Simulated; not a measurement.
## F-GeGe-F chair bilayer, AA: dipole of the cell against applied field, fitted and tested on a withheld row

System: F-GeGe-F chair bilayer, AA, 4 F and 4 Ge in the cell. Cell as run: a = 4.244, b = 4.244, c = 26.517 Å, angles 90.0, 90.0, 120.0°, 8 atoms. From the study “F-GeGe-F chair bilayer (AA) in a perpendicular field”.

Method: plane-wave DFT, r2SCAN-D4, built-in PAW; response to a field along the normal, atoms held. The program's warnings: xc potential rough in thin density. Semilocal functionals give gaps that are too small, and excitons are not included. Spin-orbit coupling is left out.

Results; the value marked ? is withheld:

```csv
applied field (V/Å),dipole of the cell (e·Å)
-0.2,?
-0.1,-0.0588
0,0.0000
0.1,0.0588
0.2,0.1178
0.35,0.2061
```

Q: Fit the rows given and predict the dipole of the cell at applied field = -0.2 V/Å.

**Law.** In a weak field the induced dipole is proportional to the field, so the points should lie on a straight line whose intercept is the permanent dipole. In symbols, p = c0 + c1 F, with dipole of the cell in e·Å.

**Fit.** Least squares on 5 rows: the means are 0.11 for F and 0.06478 for the value; the sums about the means are Sxx = 0.122 and Sxy = 0.071826. So c1 = Sxy/Sxx = 0.588738 and c0 = 0.06478 − c1 × 0.11 = 1.8852e-5.

```csv
applied field (V/Å),computed,fit,computed − fit
-0.1,-0.0588,-0.05885,0.00005
0,0.0000,0.00002,-0.00002
0.1,0.0588,0.05889,-0.00009
0.2,0.1178,0.11777,0.00003
0.35,0.2061,0.20608,0.00002
```

The slope, 0.589 e Å²/V, is the response of the cell; times 14.40 eV Å it is a polarisability volume α of 8.48 Å³. Over the cell's area of 15.6 Å², 4πα/A = 6.83 Å, which in a slab model is d (1 − 1/ε).

**Prediction.** At applied field = -0.2 V/Å the law predicts -0.11773 e·Å. The computed value is -0.1178 e·Å, within one unit of its last digit of the prediction. The row lies beyond the fitted rows, so this is an extrapolation. The miss is of the size of the rounding of the printed values.

Measured cost of this study's runs, whether or not they are used above (r2SCAN-D4, GeF, 8 atoms, k-mesh 12×12×1, cutoff 500 eV), all on 4 threads of Intel Xeon Platinum 8375C at 2.90GHz (Ice Lake), shared host:

| run | runs | wall time |
| --- | --- | --- |
| SCF, bands and DOS | 2 | 57 to 60 s each |
| SCF and bands | 4 | 32 to 35 s each |

[Logs are printed without paths, hosts, clocks, repeated set-up lines and the standing remarks that a program may print on its own settings, such as how far it seeks lower states.]

[Hosts, paths, dates, database ids (printed as entryN), source tags and the programs' standing remarks are cut or masked in the printed files.]

[Maps of the electrostatic potential energy from the program leave out the sawtooth potential of an applied field or a dipole correction, so their vacuum need not be flat; planar profiles and work functions include it.]
